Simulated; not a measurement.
# GaP/AlP: short-period superlattices, part 2 of 6

How do the layer thicknesses change the gap of GaP/AlP? The crystals are GaP zinc blende(001) and AlP zinc blende(001), on a common net of side 3.896 Å (+0.0 % and +0.0 % against typed lattice constants near PBE's). Layer spacings come from each crystal relaxed along the normal on that net, and the joins take bond lengths estimated from both crystals. The stacks are then relaxed. The first steps treat the bulk crystals alone.

PBE DFT, plane waves, PAW files (the session's first sound run).

So far, gap on path (eV): step 3 (the bulk crystal and its band edges, crystal GaP zinc …) 1.57.

## Step 5: The bulk crystal and its band edges, crystal AlP zinc blende(001)

The band edges of the next crystal.

Input file input.yaml:

```yaml
crystal:
  lattice:
    - [3.8961583643, 0.0, 0.0]
    - [0.0, 3.8961583643, 0.0]
    - [0.0, 0.0, 5.5042306676]
  atoms:
    - { symbol: Al, position: [0.0, 0.0, 0.0] }
    - { symbol: P, position: [0.5, 0.0, 0.25] }
    - { symbol: Al, position: [0.5, 0.5, 0.5] }
    - { symbol: P, position: [0.0, 0.5, 0.75] }
kpoints:
  mp_grid: { grid: [6, 6, 6] }
  band_path: { path: [VBM, CBM], npoints: 24 }
scf:
  occupations: { method: fixed }
  max_iter: 120
hamiltonian:
  xc: pbe
output:
  eigenvalues: true
checkpoint:
  write: AlP.run
  compress: false
  write_wavefunctions: false
```

The run is started by

```bash
> dft run input.yaml --threads 8 --pin off --max-ram 20480MiB --backend cpu --events-out ev --progress --plain --runs-dir out
```

Numbers of over 12 decimals in the logs are rounded to 6 here.

The program printed:

```text
[...]
Crystal: 4 atoms, lattice volume = 83.554 Å³
Basis set: ecut = 420 eV, 1659 PW (Γ)
Bands: 12, of which v1, the nominal top of the filled ones, is band 8 counted from 1 (7 counted from 0)
Symmetry: 16 space group operations
[...]
k-points: 40 of 216 (time reversal used)
[...]
SCF iter   1: F=—  HF=-2588.883548 eV  |F-HF|=—  |Δ(HF+E_count)|=         —  Δρ=1.34e-3  dr2=2.64e-3  ethr=1.77e-3  ⟨swp⟩=5.6  Hψ=3022  notcnv=0  defer=71
[...]
SCF iter   6: F=-2588.882940 eV  HF=-2588.882940 eV  |F-HF|=3.64e-12  |Δ(HF+E_count)|=   1.56e-9  Δρ=1.40e-7  dr2=1.80e-11  ethr=9.57e-12  ⟨swp⟩=5.8  Hψ=3188  notcnv=0
SCF 1 converged in 6 iterations: F = -2588.882940 eV  dr2 = 1.80e-11
[...]
SCF converged after 6 iterations
Free energy (F): -2588.882940 eV
[...]
Internal energy: -2588.882940 eV  (E = F + TS)
E sigma→0 (E₀):  -2588.882940 eV
Fermi energy:    4.798706 eV
[...]
--- Band table (eV; the first three rows and the last of 40) ---
  k-point 0: bands = [... 4 lower, 2.7455, 4.7940, 4.7940, 4.7987, 6.4239, 7.2661, 7.8793, 9.3206]
  k-point 1: bands = [... 4 lower, 2.8388, 4.2142, 4.5700, 4.5700, 6.5894, 7.4400, 8.4898, 9.0256]
  k-point 2: bands = [... 4 lower, 3.1123, 3.1123, 4.0710, 4.0710, 7.0355, 7.9831, 8.3664, 9.3224]
  k-point 39: bands = [... 4 lower, 1.7253, 1.7253, 2.0727, 2.0727, 9.1182, 9.1182, 10.6115, 10.6115]
```

It took 4.9 s on 8 threads of Arm Neoverse N1, shared host; peak memory 0.42 GiB.

This step gave:

```
free energy       : -2588.8829 eV
gap on the k-mesh : 1.625 eV
gap on path       : 1.625 eV, by band count; negative where bands overlap
```

Levels at VBM (eV): -5.21, -2.05, -2.05, 0.00, 0.00, 0.00, 1.63, 2.47, 3.08, 4.52.

The searched edges give 1.63 eV, as on the mesh.

## Step 6: Relaxation, stack GaP 2 / AlP 2, atomic layers of each crystal 2×2

System of this step: GaP (2) / AlP (2). The cell holds 4 atoms: 1 Ga, 2 P and 1 Al. Its edges and angles: a = 3.896 Å, b = 3.896 Å, c = 5.502 Å, α = 90.0°, β = 90.0°, γ = 90.0°. Regions: 0: GaP, 2 atoms (1 Ga and 1 P); 1: AlP, 2 atoms (1 Al and 1 P). The structure's axis is c.

The stack is relaxed at a fixed cell, since the spacings at the joins were only estimated. The total length stays as laid.

Input file input.yaml:

```yaml
crystal:
  lattice:
    - [3.8961583643, 0.0, 0.0]
    - [0.0, 3.8961583643, 0.0]
    - [0.0, 0.0, 5.5023280111]
  atoms:
    - { symbol: Ga, position: [0.0, 0.0, 0.0] }
    - { symbol: P, position: [0.5, 0.0, 0.2499168549] }
    - { symbol: Al, position: [0.5, 0.5, 0.4983398009] }
    - { symbol: P, position: [0.0, 0.5, 0.7484262486] }
kpoints:
  mp_grid: { grid: [6, 6, 4] }
scf:
  occupations: { method: fixed }
  max_iter: 120
hamiltonian:
  xc: pbe
output:
  eigenvalues: false
  forces: true
relax:
  f_tol: 0.02
  max_steps: 40
```

The program printed:

```text
settings of this run that can trade accuracy for cost: output.eigenvalues: false. Do not mix this run's numbers with those of runs without the same settings; the input reference describes each key
[...]
Crystal: 4 atoms, lattice volume = 83.526 Å³
Basis set: ecut = 420 eV, 1659 PW (Γ), exchange–correlation on 54×54×80 points (8 copies of the dense FFT grid, shifted against one another)
Bands: 17, of which v1, the nominal top of the filled ones, is band 13 counted from 1 (12 counted from 0)
Symmetry: 4 space group operations
[...]
k-points: 48 of 144 (time reversal used)
[...]
SCF iter   1: F=—  HF=-5833.985899 eV  |F-HF|=—  |Δ(HF+E_count)|=         —  Δρ=1.38e-3  dr2=2.73e-3  ethr=1.77e-3  ⟨swp⟩=5.1  Hψ=4000  notcnv=0  defer=88
[...]
SCF iter   6: F=-5833.983545 eV  HF=-5833.983545 eV  |F-HF|=9.37e-8  |Δ(HF+E_count)|=   7.91e-8  Δρ=1.47e-5  dr2=1.17e-7  ethr=6.05e-9  ⟨swp⟩=2.1  Hψ=2821  notcnv=0
SCF 1 converged in 6 iterations: F = -5833.983545 eV  dr2 = 1.17e-7
[...]
relax step   1: F+E_penalty+E_count = -5833.98354499 eV  Δ(F+E_penalty+E_count) = +0.000e0 eV  max|allowed force component| = 7.245e-2 eV/Å  Δτ_max = 0.0000 Å  (6 SCF iters, dr2 threshold 1.00e-5 eV, accepted)
[...]
SCF iter   5: F=-5833.983951 eV  HF=-5833.983951 eV  |F-HF|=8.01e-9  |Δ(HF+E_count)|=   3.90e-8  Δρ=5.27e-6  dr2=1.73e-8  ethr=3.85e-10  ⟨swp⟩=5.0  Hψ=3022  notcnv=0
SCF 2 converged in 5 iterations: F = -5833.983951 eV  dr2 = 1.73e-8
relax step   2: F+E_penalty+E_count = -5833.98395090 eV  Δ(F+E_penalty+E_count) = -4.059e-4 eV  max|allowed force component| = 4.585e-3 eV/Å  Δτ_max = 0.0046 Å  (5 SCF iters, accepted)
SCF converged after 5 iterations
Free energy (F): -5833.983951 eV
[...]
Internal energy: -5833.983951 eV  (E = F + TS)
E sigma→0 (E₀):  -5833.983951 eV
Fermi energy:    5.743793 eV
[...]
--- Forces (eV/Å), atoms counted from 1 ---
  atom   1  Ga     0.00000000     0.00000000    -0.00054606
  atom   2  P      0.00000000     0.00000000     0.00459706
  atom   3  Al     0.00000000     0.00000000    -0.00126022
  atom   4  P      0.00000000     0.00000000    -0.00274127
  max |Σ_I F_I| component: 4.95e-5 eV/Å
--- Relaxed structure (2 steps of the walk, 2 accepted, 0 SCFs on fresh bases) ---
  F+E_penalty+E_count = -5833.98395090 eV   max|allowed force component| = 4.585e-3 eV/Å
  atoms:
    - { symbol: Ga, position: [0.0, 0.0, -0.000823042] }
    - { symbol: P, position: [0.5, 0.0, 0.250309] }
    - { symbol: Al, position: [0.5, 0.5, 0.499182] }
    - { symbol: P, position: [0.0, 0.5, 0.748014] }
[...]
```

The job ended after 3 s (8 threads; peak memory 0.5 GiB; 20 s of CPU time).

No atom moved by 0.005 Å in the relaxation.

This step gave:

* free energy: -5833.9840 eV
* Fermi energy: 5.744 eV

The largest force component on a free atom ends at 0.0046 eV/Å.

## Step 7: Band edges of the superlattice, atomic layers of each crystal 2×2, k-mesh 6×6×4

The band edges of this cell are searched, off the mesh as well. The next step's energy window follows from its gap.

Input file input.yaml:

```yaml
crystal:
  lattice:
    - [3.8961583643, 0.0, 0.0]
    - [0.0, 3.8961583643, 0.0]
    - [0.0, 0.0, 5.5023280111]
  atoms:
    - { symbol: Ga, position: [0.0, 0.0, -0.0008230419] }
    - { symbol: P, position: [0.5, 0.0, 0.2503094997] }
    - { symbol: Al, position: [0.5, 0.5, 0.4991824421] }
    - { symbol: P, position: [0.0, 0.5, 0.7480140045] }
kpoints:
  mp_grid: { grid: [6, 6, 4] }
  band_path: { path: [VBM, CBM], npoints: 24 }
scf:
  occupations: { method: fixed }
  max_iter: 120
hamiltonian:
  xc: pbe
output:
  eigenvalues: true
  write_potential: true
  write_density: true
  volumetric_format: npy
  elf: true
```

The program printed:

```text
[...]
Crystal: 4 atoms, lattice volume = 83.526 Å³
Basis set: ecut = 420 eV, 1659 PW (Γ)
Bands: 17, of which v1, the nominal top of the filled ones, is band 13 counted from 1 (12 counted from 0)
Symmetry: 4 space group operations
[...]
k-points: 48 of 144 (time reversal used)
[...]
SCF iter   1: F=—  HF=-5833.986242 eV  |F-HF|=—  |Δ(HF+E_count)|=         —  Δρ=1.37e-3  dr2=2.70e-3  ethr=1.77e-3  ⟨swp⟩=5.1  Hψ=4001  notcnv=0  defer=88
[...]
SCF iter   7: F=-5833.983988 eV  HF=-5833.983988 eV  |F-HF|=1.68e-8  |Δ(HF+E_count)|=   1.47e-7  Δρ=4.32e-6  dr2=1.02e-8  ethr=3.85e-10  ⟨swp⟩=7.5  Hψ=3948  notcnv=0
SCF 1 converged in 7 iterations: F = -5833.983988 eV  dr2 = 1.02e-8
[...]
SCF converged after 7 iterations
Free energy (F): -5833.983988 eV
[...]
Internal energy: -5833.983988 eV  (E = F + TS)
E sigma→0 (E₀):  -5833.983988 eV
Fermi energy:    5.743835 eV
[...]
--- Band table (eV; the first three rows and the last of 48) ---
  k-point 0: bands = [... 9 lower, 3.4295, 5.6977, 5.7433, 5.7438, 7.4807, 7.5520, 8.4407, 9.9529]
  k-point 1: bands = [... 9 lower, 3.6568, 4.4365, 5.2158, 5.2163, 7.5382, 8.4016, 9.2334, 9.5385]
  k-point 2: bands = [... 9 lower, 4.1990, 4.1995, 4.4316, 4.4319, 8.0527, 8.4477, 9.6090, 9.6512]
  k-point 47: bands = [... 9 lower, 2.3976, 2.5993, 2.7502, 2.7503, 10.2341, 10.2344, 10.7129, 11.3423]
```

Run time: 10 s. Hardware: 8 threads; peak memory 0.48 GiB.

This step gave:

* gap on the k-mesh: 1.667 eV
* gap on path: 1.631 eV, by band count; negative where bands overlap
* edge places on path: 0, 1.057 1/A along the path

Electronic bands along the path, in eV, zero at the Fermi level (highest filled level under fixed occupations); v1 is the highest filled band, c1 the lowest empty one:

| point | v4 | v3 | v2 | v1 | c1 | c2 | c3 | c4 |
| --- | --- | --- | --- | --- | --- | --- | --- | --- |
| VBM | -2.31 | -0.05 | 0.00 | 0.00 | 1.74 | 1.81 | 2.70 | 4.21 |
| halfway | -2.99 | -2.91 | -1.30 | -1.30 | 2.64 | 3.88 | 4.39 | 5.29 |
| CBM | -2.36 | -2.35 | -2.28 | -2.28 | 1.63 | 1.78 | 1.81 | 2.73 |

Valence density in the ca plane at fractional y = 0.000, with atoms of Ga and P within 0.2 Å of it. It is the smooth field of the valence electrons, not physical close to the nuclei.

Ten steps, logarithmic in the rise over the least value, from '_' (0 e/Å³) to '@' (36 e/Å³), each cell a mean:
```
%%++::__________________..--##
--::....__________________..::
....::::....________________..
....::::..::..________________
__..::____::....______________
__..::....::..________________
....::::::....________________
..........__________________..
++--....__________________::++
@@**::__________________..==%%
```
Columns run along c (5.5 Å), rows up along a (3.9 Å). Atoms in or near the plane, at fractional coordinates: Ga at (0.00, 0.00), P at (0.25, 0.50).

Electrostatic potential energy in the ca plane at fractional y = 0.000, with atoms of Ga and P within 0.2 Å of it. With pseudopotentials it is smooth inside the atoms' cores, unlike the true potential.

Ten even steps from '_' (-55 eV) to '@' (10 eV), each cell a mean:
```
++++##@@@@@@@@@@@@@@@@@@%%**++
****%%@@@@@@@@@@@@@@@@@@@@##**
%%%%%%####%%@@@@@@@@@@@@@@@@%%
@@%%++....++%%@@@@@@@@@@@@@@@@
@@##::____::##@@@@@@@@@@@@@@@@
@@%%--____--%%@@@@@@@@@@@@@@@@
@@%%##====##@@@@@@@@@@@@@@@@@@
##%%%%%%%%@@@@@@@@@@@@@@@@%%##
++**##@@@@@@@@@@@@@@@@@@%%**++
**++##@@@@@@@@@@@@@@@@@@%%**++
```
Columns run along c (5.5 Å; values clipped at the 3rd and 97th percentile), rows up along a (3.9 Å). Atoms in or near the plane, at fractional coordinates: Ga at (0.00, 0.00), P at (0.25, 0.50).

ELF in the ca plane at fractional y = 0.000, with atoms of Ga and P within 0.2 Å of it. It is the smooth field of the valence electrons, not physical close to the nuclei.

Ten even steps from '0' (0.01) to '9' (0.89), each cell a mean:
```
012321000002220
235764200001222
479987630000122
699536862000013
685004873000002
797105873000003
589877741000013
348976410001222
023542100001221
102210000012210
```
Columns run along c (5.5 Å), rows up along a (3.9 Å). Atoms in or near the plane, at fractional coordinates: Ga at (0.00, 0.00), P at (0.25, 0.50).

The searched edges give 1.63 eV, under the 1.67 eV of the mesh, which misses an edge.

## Step 8: Minibands and complex bands along the stacking, atomic layers of each crystal 2×2, k-mesh 6×6×4

This step: PBE DFT, plane waves, PAW files; complex bands by layer matching along the plane's normal.

The whole cell is now the period, so open channels are minibands and Im kz is the decay through the stack.

input.yaml, the sections that differ from step 7:

```yaml
kpoints:
  mp_grid: { grid: [6, 6, 4] }
output:
  eigenvalues: true
  transmission:
    leads: [[0, 0]]
    kpoints: [[0.0, 0.0], [0.4635, 0.4635]]
    e_range: [-1.5, 3.13]
    de: 0.07
# crystal, scf, hamiltonian: as in step 7
```

The program printed:

```text
[...]
Crystal: 4 atoms, lattice volume = 83.526 Å³
Basis set: ecut = 420 eV, 1659 PW (Γ)
Bands: 17, of which v1, the nominal top of the filled ones, is band 13 counted from 1 (12 counted from 0)
Symmetry: 4 space group operations
[...]
k-points: 48 of 144 (time reversal used)
[...]
SCF iter   1: F=—  HF=-5833.986242 eV  |F-HF|=—  |Δ(HF+E_count)|=         —  Δρ=1.37e-3  dr2=2.70e-3  ethr=1.77e-3  ⟨swp⟩=5.1  Hψ=4001  notcnv=0  defer=88
[...]
SCF iter   7: F=-5833.983988 eV  HF=-5833.983988 eV  |F-HF|=1.68e-8  |Δ(HF+E_count)|=   1.47e-7  Δρ=4.32e-6  dr2=1.02e-8  ethr=3.85e-10  ⟨swp⟩=7.5  Hψ=3948  notcnv=0
SCF 1 converged in 7 iterations: F = -5833.983988 eV  dr2 = 1.02e-8
[...]
transmission: 9 of 18 steps passed
transmission: 18 of 18 steps passed
SCF converged after 7 iterations
Free energy (F): -5833.983988 eV
[...]
Internal energy: -5833.983988 eV  (E = F + TS)
E sigma→0 (E₀):  -5833.983988 eV
Fermi energy:    5.743835 eV
[...]
--- Band table (eV; the first three rows and the last of 48) ---
  k-point 0: bands = [... 9 lower, 3.4295, 5.6977, 5.7433, 5.7438, 7.4807, 7.5520, 8.4407, 9.9529]
  k-point 1: bands = [... 9 lower, 3.6568, 4.4365, 5.2158, 5.2163, 7.5382, 8.4016, 9.2334, 9.5385]
  k-point 2: bands = [... 9 lower, 4.1990, 4.1995, 4.4316, 4.4319, 8.0527, 8.4477, 9.6090, 9.6512]
  k-point 47: bands = [... 9 lower, 2.3976, 2.5993, 2.7502, 2.7503, 10.2341, 10.2344, 10.7129, 11.3423]
--- Transmission ---
  basis      : 137 plane waves across, 9 finite elements along
  points     : 2, as listed
  energies   : 67 from -1.500000 to 3.120000 eV about the Fermi level, 0.070000 eV apart; the leads are filled to 0.833262 eV, and channels, transmission and decay are at 0.810000 eV
  crystal 0  : P2Ga1Al1, at the sites [0, 0], period 5.5023 Å: whole cells are its period
    offset         : up to 0.0000 Å between an atom of the period and one for which it stands
    channels       : 0.000000e0 a spin
    conductance    : none, the energies end too early or step too widely for 300 K: set another output.transmission.e_range or a lower de, or, where they end at an eighth of basis.ecutwfc, a higher one
    slowest decay  : 0.1510 /Å at (0.0000, 0.0000)
```

The job ended after 8.4 s (8 threads; peak memory 0.68 GiB; 53 s of CPU time).

Numbers from this step:

* decay constant at the filling level, zone centre: 0.1510 Å⁻¹
* decay constant at the filling level, slowest listed point: 0.151 Å⁻¹

Lower lead, k parallel (0, 0); values up to 1.5 1/Å, a degenerate pair printed once or twice; energies at which all values exceed this have no row. Table of Im kz of the slowest decaying states by energy, zero at the highest filled level on the SCF mesh:

| energy (eV) | decay 1 (Å⁻¹) | decay 2 (Å⁻¹) | decay 3 (Å⁻¹) | decay 4 (Å⁻¹) |
| --- | --- | --- | --- | --- |
| -1.50 | 0.0322 | 0.0324 | 0.829 | 0.925 |
| -1.29 | 0.808 | 0.889 | - | - |
| -1.15 | 0.794 | 0.864 | - | - |
| -0.94 | 0.775 | 0.823 | - | - |
| -0.73 | 0.768 | - | - | - |
| -0.59 | 0.747 | - | - | - |
| -0.38 | 0.714 | - | - | - |
| -0.24 | 0.691 | - | - | - |
| -0.03 | 0.0256 | 0.655 | - | - |
| 0.18 | 0.0915 | 0.145 | 0.145 | 0.617 |
| 0.32 | 0.113 | 0.187 | 0.188 | 0.590 |
| 0.53 | 0.134 | 0.231 | 0.231 | 0.547 |
| 0.74 | 0.148 | 0.262 | 0.262 | 0.500 |
| 0.88 | 0.154 | 0.277 | 0.277 | 0.465 |
| 1.09 | 0.161 | 0.295 | 0.295 | 0.406 |
| 1.30 | 0.179 | 0.293 | 0.308 | 0.308 |
| 1.44 | 0.182 | 0.314 | 0.314 | 0.353 |
| 1.65 | 0.0341 | 0.318 | 0.319 | 0.319 |
| 1.86 | 0.274 | 0.322 | 0.322 | 1.42 |
| 2.00 | 0.242 | 0.322 | 0.322 | 1.41 |
| 2.21 | 0.191 | 0.319 | 0.319 | 1.40 |
| 2.35 | 0.0394 | 0.156 | 0.315 | 0.315 |
| 2.56 | 0.0591 | 0.0951 | 0.307 | 0.308 |
| 2.77 | 0.297 | 0.297 | 1.35 | 1.35 |
| 2.91 | 0.287 | 0.287 | 1.33 | 1.33 |
| 3.12 | 0.0160 | 0.271 | 0.271 | 1.32 |

Lower lead, k parallel (0, 0). Table of Re kz of states that move upwards by energy, zero at the highest filled level on the SCF mesh:

| energy (eV) | channel 1 (Å⁻¹) | channel 2 (Å⁻¹) | channel 3 (Å⁻¹) |
| --- | --- | --- | --- |
| -1.50 | -0.316 | - | - |
| -1.29 | -0.546 | -0.545 | -0.283 |
| -1.08 | -0.463 | -0.463 | -0.249 |
| -0.87 | -0.395 | -0.395 | -0.215 |
| -0.59 | -0.306 | -0.306 | -0.166 |
| -0.38 | -0.235 | -0.235 | -0.125 |
| -0.17 | -0.151 | -0.150 | -0.0731 |
| -0.03 | -0.0614 | -0.0609 | - |
| 0.04 | - | - | - |
| 0.25 | - | - | - |
| 0.46 | - | - | - |
| 0.67 | - | - | - |
| 0.95 | - | - | - |
| 1.16 | - | - | - |
| 1.37 | - | - | - |
| 1.58 | - | - | - |
| 1.79 | 0.283 | - | - |
| 2.00 | 0.0850 | 0.400 | - |
| 2.21 | 0.152 | 0.496 | - |
| 2.49 | 0.238 | - | - |
| 2.70 | 0.0144 | 0.297 | - |
| 2.91 | -0.466 | 0.119 | 0.352 |
| 3.12 | 0.171 | - | - |

Lower lead, k parallel (0.4635, 0.4635); values up to 1.5 1/Å, a degenerate pair printed once or twice; energies at which all values exceed this have no row. The Im kz of the slowest decaying states by energy, zero at the highest filled level on the SCF mesh:

| energy (eV) | decay 1 (Å⁻¹) | decay 2 (Å⁻¹) | decay 3 (Å⁻¹) |
| --- | --- | --- | --- |
| -1.50 | 0.246 | 0.259 | 0.275 |
| -1.29 | 0.263 | 0.276 | 0.291 |
| -1.08 | 0.275 | 0.288 | 0.302 |
| -0.87 | 0.282 | 0.295 | 0.309 |
| -0.59 | 0.286 | 0.299 | 0.313 |
| -0.38 | 0.285 | 0.298 | 0.314 |
| -0.17 | 0.281 | 0.293 | 0.312 |
| -0.03 | 0.276 | 0.289 | 0.310 |
| 0.04 | 0.274 | 0.286 | 0.309 |
| 0.25 | 0.264 | 0.276 | 0.305 |
| 0.46 | 0.250 | 0.263 | 0.300 |
| 0.67 | 0.233 | 0.246 | 0.294 |
| 0.95 | 0.204 | 0.216 | 0.284 |
| 1.16 | 0.176 | 0.188 | 0.274 |
| 1.37 | 0.137 | 0.152 | 0.261 |
| 1.58 | 0.0664 | 0.102 | 0.246 |
| 1.79 | 0.0145 | 0.228 | - |
| 2.00 | 0.205 | - | - |
| 2.21 | 0.176 | - | - |
| 2.49 | 0.122 | - | - |
| 2.70 | 0.0417 | - | - |
| 2.91 | - | - | - |
| 3.12 | - | - | - |

At the listed wavevectors the last open channel is at -0.03 eV and the next at +1.65 eV on the grid. At +0.81 eV, the grid energy nearest the filling level (the middle of the gap on the SCF mesh), the slowest state at the listed wavevectors decays with κ = 0.151 Å⁻¹, its amplitude falling by e over 6.6 Å.

(Continued in part 3 of 6.)

[Logs are printed without paths, hosts, clocks, repeated set-up lines and the standing remarks that a program may print on its own settings, such as how far it seeks lower states.]

[Hosts, paths, dates, database ids (printed as entryN), source tags and the programs' standing remarks are cut or masked in the printed files.]
